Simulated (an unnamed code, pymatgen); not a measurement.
## Powder pattern of Ca3TlP

Space group Pm-3m (no. 221), a = 5.4735 Å.

```
site  atom    x    y    z
  1a    Tl    0    0    0
  3c    Ca    0  1/2  1/2
  1b     P  1/2  1/2  1/2
```

A made-up structure: cell and coordinates come from a r2SCAN relaxation of a made-up starting structure.

Q: Which lines appear with neutrons of λ = 1.225 Å between 0° and 90°, and how strong are they (lines of intensity 0.1 or more; no thermal factor)?

```
2θ (°)   d (Å)      I       hkl
12.850  5.4735    0.5       100
18.211  3.8704   41.5       110
22.352  3.1601   69.0       111
25.865  2.7368   97.3       200
28.981  2.4478    0.4       210
31.817  2.2346   28.4       211
36.904  1.9352  100.0       220
39.231  1.8245    0.3  221, 300
41.448  1.7309   17.5       310
43.572  1.6503   59.7       311
45.616  1.5801   45.7       222
47.590  1.5181    0.2       320
49.505  1.4629   25.8       321
53.181  1.3684   26.5       400
54.953  1.3275    0.3  410, 322
56.688  1.2901   15.5  411, 330
58.388  1.2557   36.7       331
60.058  1.2239   87.7       420
61.701  1.1944    0.2       421
63.319  1.1670    8.8       332
66.488  1.1173   75.6       422
68.044  1.0947    0.1  430, 500
69.583  1.0734   23.0  431, 510
71.107  1.0534   37.0  511, 333
74.114  1.0164    0.3  432, 520
75.601  0.9993   13.8       521
78.546  0.9676   30.6       440
80.006  0.9528    0.2  522, 441
81.460  0.9387   12.7  530, 433
82.909  0.9252   46.5       531
84.352  0.9123   71.1  442, 600
87.230  0.8879   17.9  532, 611
```

The strongest lines are 220 at 36.90°, 200 at 25.86° and 420 at 60.06°. These are simulated lines (pymatgen; kinematic powder neutron diffraction, constant wavelength, bound coherent scattering lengths of natural elements, Lorentz factor 1/(sin² θ cos θ), nuclear scattering alone).

Intensity goes as |F|² × multiplicity × Lorentz factor, with F = Σ b exp(−B s²) × Σ exp 2πi(hx + ky + lz) over the elements, s = sin θ/λ (b in fm):

| hkl | s (Å⁻¹) | Tl: b·T × phase sum | Ca: b·T × phase sum | P: b·T × phase sum | abs F | m | L | I |
| --- | --- | --- | --- | --- | --- | --- | --- | --- |
| 220 | 0.258 | 8.78 × (1.00) | 4.70 × (3.00) | 5.13 × (1.00) | 28.0 | 12 | 10.5 | 100.0 |
| 222 | 0.316 | 8.78 × (1.00) | 4.70 × (3.00) | 5.13 × (1.00) | 28.0 | 8 | 7.2 | 45.7 |
| 320 | 0.329 | 8.78 × (1.00) | 4.70 × (-1.00) | 5.13 × (-1.00) | 1.1 | 24 | 6.7 | 0.2 |

For 220, |F| is 100 % of what all atoms in phase would give; for 320 it is 4 %.

Measured cost of the runs behind these results (Ca3TlP), all on 4 threads of Arm Neoverse V1, shared host:

| program | run | level | atoms | k-mesh | cutoff | wall time |
| --- | --- | --- | --- | --- | --- | --- |
| pymatgen | neutron powder pattern | – | – | – | – | 1.3 s |
| unnamed code | cell relaxation | r2SCAN | 5 | 5×5×5 | 500 eV | 11 s |

[Logs are printed without paths, hosts, clocks, repeated set-up lines and the standing remarks that a program may print on its own settings, such as how far it seeks lower states.]

[A formula made up here can match a known compound.]
